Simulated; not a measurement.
# Na on Cr(100): change of the work function, part 3 of 6

Aim: the work function of Cr(100) at several coverages of Na (hollow site), and the dipole that each adsorbate carries.

Plane-wave DFT, PBE, built-in PAW (the session's first sound run).

So far, work function, upper face (eV): step 2 (the clean slab) 3.70.

**3. The covered slab, coverage 0.25 ML (continued)**

ELF in the ca plane at fractional y = 0.250, with atoms of Cr and Na within 0.2 Å of it. It is the smooth field of the valence electrons, not physical close to the nuclei.

Ten even steps from '0' (0.00) to '9' (0.93), each cell a mean:
```
33344432244444223444333443222332110000000000
34454222223542222244443333333221000000000000
44552278732422687324543332222110000000000000
45542389841313899314543322221100000000000000
44552268732422687324543333222110000000000000
34454222223542222244443333333221000000000000
33344432344444323444333443222332110000000000
33344543444444434544334320000133321000000000
33444321234443212344444101100013432100000000
34553245423432455234543025541002442100000000
45542389831422798314552055463002443100000000
45542389831422798314552055463002443100000000
34553245423432455234543025641002442100000000
33444311134443111344444101100013432100000000
33344543454444434544334320000133321000000000
```
Columns run along c (16.0 Å, from fractional 0.30 to 0.91 of the cell), rows up along a (5.8 Å). Atoms in or near the plane, at fractional coordinates: Cr at (0.40, 0.25), Cr at (0.51, 0.25), Cr at (0.40, 0.75), Cr at (0.51, 0.75), Na at (0.66, 0.25).

The relaxation took 3 steps and lowered the energy by 0.0051 eV; the largest force on the free atoms ends at 0.0090 eV/Å.

By hand: a sheet of dipoles makes a step −p/(ε₀A) in the electron's potential. With e/ε₀ = 180.95 V·Å, p = 0.2351 e·Å and A = 33.18 Å², that is −180.95 × (0.2351) / 33.18 = -1.282 eV, and the two vacuum levels of the run differ by -1.282 eV.

The covered face has 2.42 eV, -1.28 eV against the clean one; the bare back face has moved by +0.01 eV, a measure of how thin the slab is.

**4. The covered slab, coverage 0.5 ML**

System of this step: Na/Cr(100). The cell holds 22 atoms: 20 Cr and 2 Na. Cell: a = 5.760 Å, b = 5.760 Å, c = 26.171 Å, α = 90.0°, β = 90.0°, γ = 90.0°. Vacuum lies along c.

Another coverage, to see how the dipoles act on each other as their distance changes.

File input.yaml:

```yaml
crystal:
  lattice:
    - [5.76, 0.0, 0.0]
    - [0.0, 5.76, 0.0]
    - [0.0, 0.0, 26.1705237269]
  atoms:
    - { symbol: Cr, position: [0.0, 0.0, 0.3438983527], spin: 2.6 }
    - { symbol: Cr, position: [0.25, 0.25, 0.3989220892], spin: -1.53 }
    - { symbol: Cr, position: [0.0, 0.0, 0.4537004873], spin: 1.28 }
    - { symbol: Cr, position: [0.25, 0.25, 0.5102830521], spin: -1.43 }
    - { symbol: Cr, position: [0.0, 0.0, 0.5616595198], spin: 2.38 }
    - { symbol: Cr, position: [0.0, 0.5, 0.3438983527], spin: 2.6 }
    - { symbol: Cr, position: [0.25, 0.75, 0.3989220892], spin: -1.53 }
    - { symbol: Cr, position: [0.0, 0.5, 0.4537004873], spin: 1.28 }
    - { symbol: Cr, position: [0.25, 0.75, 0.5102830521], spin: -1.43 }
    - { symbol: Cr, position: [0.0, 0.5, 0.5616595198], spin: 2.38 }
    - { symbol: Cr, position: [0.5, 0.0, 0.3438983527], spin: 2.6 }
    - { symbol: Cr, position: [0.75, 0.25, 0.3989220892], spin: -1.53 }
    - { symbol: Cr, position: [0.5, 0.0, 0.4537004873], spin: 1.28 }
    - { symbol: Cr, position: [0.75, 0.25, 0.5102830521], spin: -1.43 }
    - { symbol: Cr, position: [0.5, 0.0, 0.5616595198], spin: 2.38 }
    - { symbol: Cr, position: [0.5, 0.5, 0.3438983527], spin: 2.6 }
    - { symbol: Cr, position: [0.75, 0.75, 0.3989220892], spin: -1.53 }
    - { symbol: Cr, position: [0.5, 0.5, 0.4537004873], spin: 1.28 }
    - { symbol: Cr, position: [0.75, 0.75, 0.5102830521], spin: -1.43 }
    - { symbol: Cr, position: [0.5, 0.5, 0.5616595198], spin: 2.38 }
    - { symbol: Na, position: [0.25, 0.25, 0.6561016473] }
    - { symbol: Na, position: [0.75, 0.75, 0.6561016473] }
magnetization:
  spin_polarized: true
kpoints:
  mp_grid: { grid: [5, 5, 1] }
hamiltonian:
  xc: pbe
scf:
  occupations: { method: fermi_dirac, width: 0.1 }
  convergence: { dr2_threshold: 1.0e-08 }
efield:
  axis: 3
  dipole_correction: true
  ramp_position: 0.97
  ramp_width: 0.06
relax:
  f_tol: 0.02
  max_steps: 60
  constraints: [{ sites: [0, 1, 5, 6, 10, 11, 15, 16] }]
output:
  bader: true
  dos: { projected: true, e_range: [-8, 4] }
  write_potential: true
  write_density: true
  volumetric_format: npy
```

Command:

```bash
$ dft run input.yaml --threads 4 --pin off --max-ram 12288MiB --backend cpu --events-out ev --progress --plain --runs-dir out
```

Numbers of over 12 decimals in the logs are rounded to 6 here.

The program printed:

```text
[...]
Crystal: 22 atoms, lattice volume = 868.275 Å³
Basis set: ecut = 420 eV, 17019 PW (Γ), exchange–correlation on 80×80×360 points (8 copies of the dense FFT grid, shifted against one another)
Bands: 201, of which v1, the nominal top of the filled ones, is band 149 counted from 1 (148 counted from 0)
Symmetry: 16 space group operations
k-points: 6 of 25
[...]
Starting moments: Σ|m| = 36.88 μB on 20 of 22 sites
[...]
SCF iter   1: F=—  HF=-70557.031809 eV  |F-HF|=—  |Δ(HF+E_count)|=         —  Δρ=5.47e-2 (↑5.47e-2 ↓5.27e-2)  dr2=1.41e2  dr2_m=9.02e-1  M=12.856 μB ∫|m|=29.916 μB  β_m=1.00  ethr=3.10e-3  p=-0.000 e·Å  D=-5.14e-7 V/Å  ΔV_dip=0.00 eV  dr2_dipole=7.12e-1  V_vac-E_F(+/−)=6.20/6.20 eV  ⟨swp⟩=9.2  Hψ=11620  notcnv=0
[...]
SCF iter  18: F=-70515.836392 eV  HF=-70515.836392 eV  |F-HF|=5.22e-9  |Δ(HF+E_count)|=   4.64e-9  Δρ=4.69e-7 (↑4.29e-7 ↓4.69e-7)  dr2=6.09e-9  dr2_m=4.01e-10  M=15.315 μB ∫|m|=40.834 μB  ethr=2.12e-12  p=0.250 e·Å  D=5.20e-2 V/Å  ΔV_dip=-1.36 eV  dr2_dipole=1.90e-11  V_vac-E_F(+/−)=2.35/3.71 eV  ⟨swp⟩=7.1  Hψ=13593  notcnv=0
SCF 1 converged in 18 iterations: F = -70515.836392 eV  dr2 = 6.09e-9
[...]
relax step   1: F+E_penalty+E_count = -70515.83639224 eV  Δ(F+E_penalty+E_count) = +0.000e0 eV  max|allowed force component| = 1.263e-1 eV/Å  Δτ_max = 0.0000 Å  (18 SCF iters, accepted)
[...]
SCF iter  11: F=-70515.840456 eV  HF=-70515.840456 eV  |F-HF|=1.28e-9  |Δ(HF+E_count)|=   3.55e-9  Δρ=2.60e-7 (↑1.40e-7 ↓2.60e-7)  dr2=2.25e-9  dr2_m=5.16e-11  M=15.280 μB ∫|m|=40.654 μB  ethr=1.00e-12  p=0.250 e·Å  D=5.22e-2 V/Å  ΔV_dip=-1.36 eV  dr2_dipole=1.11e-12  V_vac-E_F(+/−)=2.35/3.71 eV  ⟨swp⟩=6.2  Hψ=13074  notcnv=0
SCF 2 converged in 11 iterations: F = -70515.840456 eV  dr2 = 2.25e-9
relax step   2: F+E_penalty+E_count = -70515.84045632 eV  Δ(F+E_penalty+E_count) = -4.064e-3 eV  max|allowed force component| = 6.307e-2 eV/Å  Δτ_max = 0.0086 Å  (11 SCF iters, accepted)
SCF iter   1: F=—  HF=-70515.842823 eV  |F-HF|=—  |Δ(HF+E_count)|=         —  Δρ=4.17e-4 (↑4.17e-4 ↓3.26e-4)  dr2=2.46e-3  dr2_m=8.64e-4  M=15.266 μB ∫|m|=40.584 μB  β_m=1.00  ethr=3.44e-5  p=0.250 e·Å  D=5.22e-2 V/Å  ΔV_dip=-1.36 eV  dr2_dipole=5.67e-4  V_vac-E_F(+/−)=2.34/3.71 eV  ⟨swp⟩=2.7  Hψ=4140  notcnv=0  defer=2
[...]
SCF iter  12: F=-70515.842280 eV  HF=-70515.842280 eV  |F-HF|=1.48e-9  |Δ(HF+E_count)|=  5.82e-10  Δρ=1.82e-7 (↑1.38e-7 ↓1.82e-7)  dr2=1.39e-9  dr2_m=2.23e-11  M=15.259 μB ∫|m|=40.573 μB  ethr=1.00e-12  p=0.251 e·Å  D=5.23e-2 V/Å  ΔV_dip=-1.37 eV  dr2_dipole=1.33e-10  V_vac-E_F(+/−)=2.34/3.71 eV  ⟨swp⟩=6.8  Hψ=12034  notcnv=0
SCF 3 converged in 12 iterations: F = -70515.842280 eV  dr2 = 1.39e-9
[...]
relax step   3: F+E_penalty+E_count = -70515.84228013 eV  Δ(F+E_penalty+E_count) = -1.824e-3 eV  max|allowed force component| = 7.455e-3 eV/Å  Δτ_max = 0.0224 Å  (12 SCF iters, accepted)
[...]
SCF converged after 12 iterations
Magnetization: 15.2590 μB (156.6295 up, 141.3705 down)
Absolute magnetization: 40.5736 μB (∫|ρ↑−ρ↓|, with the PAW one-centre terms)
[...]
Per-site moments (μB) at R_I (Å): [(2.591801, 1.028838), (-1.526526, 1.027401), (1.297428, 1.027401), (-1.324956, 1.002454), (2.195897, 1.002454), (2.591801, 1.028838), (-1.528115, 1.027401), (1.297428, 1.027401), (-1.355302, 1.004305), (2.195897, 1.002454), (2.591801, 1.028838), (-1.528115, 1.027401), (1.297428, 1.027401), (-1.355302, 1.004305), (2.195897, 1.002454), (2.591801, 1.028838), (-1.526526, 1.027401), (1.297428, 1.027401), (-1.324956, 1.002454), (2.195897, 1.002454), (0.008, 1.334710), (0.008, 1.334710)]
Free energy (F): -70515.842280 eV
[...]
Internal energy: -70515.300423 eV  (E = F + TS)
E sigma→0 (E₀):  -70515.571352 eV
Entropy (-TS):   -0.541857 eV (-24.630 meV/atom)
Fermi energy:    3.418838 eV
Dipole field:    D = 0.052330 V/Å  (p = 0.251099 e·Å, saw-weighted, corrected)
Work function:   Φ+ = 2.3412 eV   Φ− = 3.7107 eV
[...]
--- Forces (eV/Å), atoms counted from 1 ---
  atom   1  Cr     0.00000000     0.00000000     0.40996130
  atom   2  Cr    -0.00000000    -0.00000000    -0.39074419
  atom   3  Cr    -0.00000000     0.00000000    -0.00612164
  atom   4  Cr    -0.00000000    -0.00000000    -0.00745511
  atom   5  Cr     0.00000000     0.00000000    -0.00013303
  atom   6  Cr     0.00000000     0.00000000     0.40996130
  atom   7  Cr    -0.00000000    -0.00000000    -0.41203048
  atom   8  Cr    -0.00000000     0.00000000    -0.00612164
  atom   9  Cr    -0.00000000     0.00000000    -0.00005850
  atom  10  Cr    -0.00000000     0.00000000    -0.00013303
  atom  11  Cr     0.00000000     0.00000000     0.40996130
  atom  12  Cr    -0.00000000    -0.00000000    -0.41203048
  atom  13  Cr    -0.00000000     0.00000000    -0.00612164
  atom  14  Cr    -0.00000000     0.00000000    -0.00005850
  atom  15  Cr    -0.00000000     0.00000000    -0.00013303
  atom  16  Cr     0.00000000     0.00000000     0.40996130
  atom  17  Cr    -0.00000000    -0.00000000    -0.39074419
  atom  18  Cr    -0.00000000     0.00000000    -0.00612164
  atom  19  Cr    -0.00000000    -0.00000000    -0.00745511
  atom  20  Cr     0.00000000     0.00000000    -0.00013303
  atom  21  Na     0.00000000     0.00000000     0.00289596
  atom  22  Na     0.00000000     0.00000000     0.00289596
  max |Σ_I F_I| component: 4.19e-5 eV/Å
--- Band table (eV; the first three rows and the last of 12) ---
  k-point 0 ↑: bands = [... 145 lower, 2.7285, 3.0789, 3.0890, 3.1713, 3.3215, 3.3278, 3.3995, 3.4055, ... 48 higher]
  k-point 1 ↑: bands = [... 145 lower, 2.8174, 2.8410, 2.9978, 3.0856, 3.1289, 3.1590, 3.2328, 3.2869, ... 48 higher]
  k-point 2 ↑: bands = [... 145 lower, 2.6080, 2.6761, 2.7936, 2.8559, 2.8824, 3.0071, 3.1850, 3.2122, ... 48 higher]
  k-point 5 ↓: bands = [... 145 lower, 4.1857, 4.2155, 4.3765, 4.3940, 4.4041, 4.4070, 4.4210, 4.4806, ... 48 higher]
--- Relaxed structure (3 steps of the walk, 3 accepted, 0 SCFs on fresh bases) ---
  F+E_penalty+E_count = -70515.84228013 eV   max|allowed force component| = 7.455e-3 eV/Å
  atoms:
    - { symbol: Cr, position: [0.0, 0.0, 0.343898] }
    - { symbol: Cr, position: [0.25, 0.25, 0.398922] }
    - { symbol: Cr, position: [0, 0, 0.453715] }
    - { symbol: Cr, position: [0.25, 0.25, 0.510506] }
    - { symbol: Cr, position: [-4.2469409659579216e-19, 0, 0.561178] }
    - { symbol: Cr, position: [0.0, 0.5, 0.343898] }
    - { symbol: Cr, position: [0.25, 0.750000, 0.398922] }
    - { symbol: Cr, position: [0, 0.5, 0.453715] }
    - { symbol: Cr, position: [0.25, 0.750000, 0.510192] }
    - { symbol: Cr, position: [-4.2469409659579225e-19, 0.5, 0.561178] }
    - { symbol: Cr, position: [0.5, 0.0, 0.343898] }
    - { symbol: Cr, position: [0.750000, 0.25, 0.398922] }
    - { symbol: Cr, position: [0.5, 0, 0.453715] }
    - { symbol: Cr, position: [0.750000, 0.25, 0.510192] }
    - { symbol: Cr, position: [0.5, 0, 0.561178] }
    - { symbol: Cr, position: [0.5, 0.5, 0.343898] }
    - { symbol: Cr, position: [0.750000, 0.750000, 0.398922] }
    - { symbol: Cr, position: [0.5, 0.5, 0.453715] }
    - { symbol: Cr, position: [0.750000, 0.750000, 0.510506] }
    - { symbol: Cr, position: [0.5, 0.5, 0.561178] }
    - { symbol: Na, position: [0.25, 0.25, 0.657257] }
    - { symbol: Na, position: [0.750000, 0.750000, 0.657257] }
--- Bader charges: 22 sites ---
  site symbol  charge [e]  shift [e]    m [muB]
     0     Cr      0.0511     0.0002     3.0315
     1     Cr     -0.0637     0.0002    -1.6465
     2     Cr      0.0350     0.0001     1.3731
     3     Cr     -0.0631     0.0003    -1.4369
     4     Cr     -0.2386     0.0002     2.5267
     5     Cr      0.0511     0.0002     3.0315
     6     Cr     -0.0620     0.0002    -1.6475
     7     Cr      0.0349     0.0001     1.3731
     8     Cr     -0.0491     0.0002    -1.4679
     9     Cr     -0.2386     0.0002     2.5267
    10     Cr      0.0511     0.0002     3.0315
    11     Cr     -0.0620     0.0002    -1.6475
    12     Cr      0.0350     0.0001     1.3731
    13     Cr     -0.0491     0.0002    -1.4679
    14     Cr     -0.2386     0.0002     2.5267
    15     Cr      0.0511     0.0002     3.0315
    16     Cr     -0.0637     0.0002    -1.6465
    17     Cr      0.0350     0.0001     1.3731
    18     Cr     -0.0631     0.0003    -1.4369
    19     Cr     -0.2386     0.0002     2.5267
    20     Na      0.5433     0.0001    -0.0345
    21     Na      0.5433     0.0001    -0.0345
  estimated error of the sums over rays = 5.1e-4 e
```

Run time: 7.8 min. Hardware: 4 threads of Arm Neoverse V1, shared host; peak memory 4.4 GiB; 30 min of CPU time.

Relaxation path:

| step | energy less that of the first step (eV) | largest force component (eV/Å) |
| --- | --- | --- |
| 1 | 0.0000 | 0.1263 |
| 2 | -0.0041 | 0.0631 |
| 3 | -0.0059 | 0.0075 |

The run keeps the 16 symmetry operations that it works with, so distortions that break them were not tested.

The atoms that moved most (Å):

| atom | dx | dy | dz | length |
| --- | --- | --- | --- | --- |
| Na21 | 0.000 | 0.000 | 0.030 | 0.030 |
| Na22 | 0.000 | 0.000 | 0.030 | 0.030 |
| Cr5 | 0.000 | 0.000 | -0.013 | 0.013 |
| Cr10 | 0.000 | 0.000 | -0.013 | 0.013 |
| Cr15 | 0.000 | 0.000 | -0.013 | 0.013 |
| Cr20 | 0.000 | 0.000 | -0.013 | 0.013 |
| Cr19 | 0.000 | 0.000 | 0.006 | 0.006 |
| Cr4 | 0.000 | 0.000 | 0.006 | 0.006 |

The relaxed structure:

```cif
data_structure
_symmetry_space_group_name_H-M 'P 1'
_symmetry_Int_Tables_number 1
_cell_length_a 5.7600
_cell_length_b 5.7600
_cell_length_c 26.1705
_cell_angle_alpha 90.000
_cell_angle_beta 90.000
_cell_angle_gamma 90.000
_cell_volume 868.28
loop_
_atom_site_label
_atom_site_type_symbol
_atom_site_fract_x
_atom_site_fract_y
_atom_site_fract_z
_atom_site_occupancy
Cr1 Cr 0.00000 0.00000 0.34390 1
Cr2 Cr 0.25000 0.25000 0.39892 1
Cr3 Cr 0.00000 0.00000 0.45371 1
Cr4 Cr 0.25000 0.25000 0.51051 1
Cr5 Cr 0.00000 0.00000 0.56118 1
Cr6 Cr 0.00000 0.50000 0.34390 1
Cr7 Cr 0.25000 0.75000 0.39892 1
Cr8 Cr 0.00000 0.50000 0.45371 1
Cr9 Cr 0.25000 0.75000 0.51019 1
Cr10 Cr 0.00000 0.50000 0.56118 1
Cr11 Cr 0.50000 0.00000 0.34390 1
Cr12 Cr 0.75000 0.25000 0.39892 1
Cr13 Cr 0.50000 0.00000 0.45371 1
Cr14 Cr 0.75000 0.25000 0.51019 1
Cr15 Cr 0.50000 0.00000 0.56118 1
Cr16 Cr 0.50000 0.50000 0.34390 1
Cr17 Cr 0.75000 0.75000 0.39892 1
Cr18 Cr 0.50000 0.50000 0.45371 1
Cr19 Cr 0.75000 0.75000 0.51051 1
Cr20 Cr 0.50000 0.50000 0.56118 1
Na21 Na 0.25000 0.25000 0.65726 1
Na22 Na 0.75000 0.75000 0.65726 1
```

Numbers from this step:

```
energy at zero smearing        : -70515.5714 eV
total moment                   : 15.26 μB
work function, upper face      : 2.341 eV
work function, lower face      : 3.711 eV
dipole along the normal        : 0.2511 e·Å
step between the vacuum levels : -1.369 eV
```

Running mean over 1.44 Å of the planar mean; the ramp of the sawtooth is left out. The electron's electrostatic potential energy less the Fermi level by z:

| z (Å) | electron's electrostatic potential energy less the Fermi level (eV) |
| --- | --- |
| 4 | 3.71 |
| 5 | 3.70 |
| 6 | 3.64 |
| 7 | 3.13 |
| 8 | -1.36 |
| 9 | -8.95 |
| 10 | -9.82 |
| 11 | -9.91 |
| 12 | -9.63 |
| 13 | -9.66 |
| 14 | -10.7 |
| 15 | -7.36 |
| 16 | 0.310 |
| 17 | -1.35 |
| 18 | -0.0137 |
| 19 | 1.91 |
| 20 | 2.26 |
| 21 | 2.33 |
| 22 | 2.34 |
| 23 | 2.34 |

The density of states has structure finer than the step of the table below, so its rows give means over 0.25 eV, whole bins alone (the curve runs from -8 to 1.98 eV). Peaks (eV: height): total -1.950: 57.5, -1.860: 63.1, 1.110: 95.8, 1.200: 81.0, 1.380: 60.3, 1.470: 66.2, 1.680: 70.0; up -2.320: 35.4, -2.080: 37.3, -1.950: 52.6, -1.860: 54.5, 1.080: 35.0, 1.380: 37.6, 1.680: 48.0; down -2.800: 33.1, 1.110: 61.1, 1.230: 51.9, 1.350: 34.0, 1.470: 47.5, 1.560: 34.8, 1.860: 34.3.

Table of density of states by energy, zero at the Fermi level; means over each step; values in states/eV a cell:

| energy (eV) | total | up | down |
| --- | --- | --- | --- |
| -7.50 | 0 | 0 | 0 |
| -7.25 | 0.0214 | 0.0203 | 0.00108 |
| -7.00 | 1.04 | 0.573 | 0.464 |
| -6.75 | 1.22 | 0.599 | 0.619 |
| -6.50 | 1.39 | 0.731 | 0.663 |
| -6.25 | 2.31 | 1.14 | 1.16 |
| -6.00 | 0.999 | 0.488 | 0.511 |
| -5.75 | 0.850 | 0.476 | 0.374 |
| -5.50 | 3.31 | 2.25 | 1.06 |
| -5.25 | 3.28 | 1.06 | 2.22 |
| -5.00 | 3.81 | 3.10 | 0.716 |
| -4.75 | 3.98 | 1.13 | 2.85 |
| -4.50 | 4.12 | 2.86 | 1.26 |
| -4.25 | 7.53 | 3.37 | 4.15 |
| -4.00 | 8.07 | 5.08 | 2.99 |
| -3.75 | 18.5 | 10.3 | 8.26 |
| -3.50 | 21.1 | 11.9 | 9.26 |
| -3.25 | 26.0 | 15.8 | 10.2 |
| -3.00 | 25.4 | 13.6 | 11.8 |
| -2.75 | 30.5 | 10.3 | 20.2 |
| -2.50 | 25.2 | 15.7 | 9.53 |
| -2.25 | 28.5 | 16.0 | 12.4 |
| -2.00 | 42.2 | 31.6 | 10.5 |
| -1.75 | 37.4 | 22.7 | 14.7 |
| -1.50 | 34.9 | 17.2 | 17.7 |
| -1.25 | 35.7 | 17.5 | 18.2 |
| -1.00 | 39.7 | 21.1 | 18.6 |
| -0.75 | 38.8 | 22.2 | 16.7 |
| -0.50 | 18.0 | 12.0 | 6.04 |
| -0.25 | 18.6 | 13.6 | 5.04 |
| 0.00 | 14.0 | 9.52 | 4.44 |
| 0.25 | 14.2 | 9.52 | 4.72 |
| 0.50 | 17.9 | 11.4 | 6.51 |
| 0.75 | 22.5 | 9.01 | 13.5 |
| 1.00 | 49.7 | 19.6 | 30.1 |
| 1.25 | 63.3 | 27.8 | 35.5 |
| 1.50 | 51.2 | 22.0 | 29.2 |
| 1.75 | 42.1 | 17.4 | 24.7 |

Projected DOS per atom over height of the atomic layer and energy from the Fermi level. Layers: Cr4 Cr4 Cr4 Cr4 Cr4 Na2 from below.

Ten even steps from '0' (0.00 states/eV) to '9' (3.66 states/eV), each cell a mean:
```
454551
679761
434351
311120
211130
322231
644460
544440
555550
343430
342430
234320
123210
011100
000000
000000
000000
000000
000000
000000
000000
000000
```
Columns: height of the atomic layer (Å) from 9 to 17.2 (not evenly spaced); rows upwards: energy from the Fermi level (eV) from -7.96 to 1.95.

Projected DOS per atom, spin up over height of the atomic layer and energy from the Fermi level. Layers: Cr4 Cr4 Cr4 Cr4 Cr4 Na2 from below.

Values in states/eV, 22 rows by 6 columns, each cell a mean:
```
0.34 1.32 0.46 1.35 0.49 0.26
0.44 1.73 1.54 1.77 0.60 0.22
0.30 0.88 0.48 0.90 0.37 0.22
0.65 0.54 0.23 0.42 0.55 0.15
0.87 0.31 0.47 0.28 0.77 0.18
0.93 0.30 0.73 0.28 1.04 0.16
1.75 0.42 0.83 0.48 1.72 0.10
1.42 0.45 0.93 0.45 0.96 0.04
1.69 0.68 1.44 0.73 1.71 0.22
1.08 0.55 0.82 0.62 1.06 0.02
0.80 0.47 0.57 0.47 0.76 0.01
0.79 0.57 0.87 0.59 0.76 0.04
0.35 0.41 0.80 0.46 0.41 0.03
0.17 0.17 0.34 0.18 0.18 0.02
0.08 0.10 0.12 0.11 0.09 0.01
0.07 0.09 0.08 0.09 0.07 0.01
0.07 0.10 0.09 0.10 0.08 0.01
0.01 0.03 0.04 0.03 0.01 0.00
0.02 0.06 0.08 0.06 0.02 0.00
0.01 0.04 0.05 0.04 0.02 0.00
0.00 0.00 0.00 0.00 0.00 0.00
0.00 0.00 0.00 0.00 0.00 0.00
```
Columns: height of the atomic layer (Å) from 9 to 17.2 (not evenly spaced); rows upwards: energy from the Fermi level (eV) from -7.96 to 1.95.

Projected DOS per atom, spin down over height of the atomic layer and energy from the Fermi level. Layers: Cr4 Cr4 Cr4 Cr4 Cr4 Na2 from below.

Ten even steps from '_' (0.00 states/eV) to '@' (2.12 states/eV), each cell a mean:
```
**--**--**__
%%++@@++##__
**::++::**__
::__..__..__
____..__..__
..::..::..__
::++--++::..
::++--++--..
..++::**..__
__==::==..__
::**::++::__
__--::--..__
__::::::____
__..__..____
____________
____________
____________
____________
____________
____________
____________
____________
```
Columns: height of the atomic layer (Å) from 9 to 17.2 (not evenly spaced); rows upwards: energy from the Fermi level (eV) from -7.96 to 1.95.

Site moment by atom:

| atom | site moment (μB) |
| --- | --- |
| Cr1 | 2.59 |
| Cr2 | -1.53 |
| Cr3 | 1.30 |
| Cr4 | -1.32 |
| Cr5 | 2.20 |
| Cr6 | 2.59 |
| Cr7 | -1.53 |
| Cr8 | 1.30 |
| Cr9 | -1.36 |
| Cr10 | 2.20 |
| Cr11 | 2.59 |
| Cr12 | -1.53 |
| Cr13 | 1.30 |
| Cr14 | -1.36 |
| Cr15 | 2.20 |
| Cr16 | 2.59 |
| Cr17 | -1.53 |
| Cr18 | 1.30 |
| Cr19 | -1.32 |
| Cr20 | 2.20 |
| Na21 | 0.01 |
| Na22 | 0.01 |

The relaxation took 3 steps and lowered the energy by 0.0059 eV; the largest force on the free atoms ends at 0.0075 eV/Å.

The covered face has 2.34 eV, -1.36 eV against the clean one; the bare back face has moved by +0.02 eV, a measure of how thin the slab is.

**5. Work function against coverage**

This step: plane-wave DFT, PBE, built-in PAW; work function against coverage.

The runs are now put side by side.

Numbers from this step:

```yaml
work_function_of_the_clean_face: 3.697 eV
largest_change_of_the_work_function: -1.356 eV
```

Work function of the covered face against coverage:

| coverage (adsorbates/nm²) | work function of the covered face (eV) |
| --- | --- |
| 0.00 | 3.70 |
| 3.01 | 2.42 |
| 6.03 | 2.34 |

The dipole per adsorbate comes from the change of the cell's dipole. Coverage, by row:

| coverage (1/nm²) | coverage (ML) | work function (eV) | change (eV) | dipole per adsorbate, positive end outwards (debye) | mean height of the added atoms over the highest substrate atom (Å) |
| --- | --- | --- | --- | --- | --- |
| 3.014 | 0.25 | 2.417 | -1.28 | 1.135 | 2.513 |
| 6.028 | 0.5 | 2.341 | -1.356 | 0.606 | 2.514 |

(Continued in part 4 of 6.)

[Logs are printed without paths, hosts, clocks, repeated set-up lines and the standing remarks that a program may print on its own settings, such as how far it seeks lower states.]

[Hosts, paths, dates, database ids (printed as entryN), source tags and the programs' standing remarks are cut or masked in the printed files.]

[Maps of the electrostatic potential energy from the program leave out the sawtooth potential of an applied field or a dipole correction, so their vacuum need not be flat; planar profiles and work functions include it.]

[The density of states shown here was stored with 400 of the rows of the run's finer table, so its peaks can read low, often by over a quarter, or be missed, and its means over a window can be off by a tenth or more.]
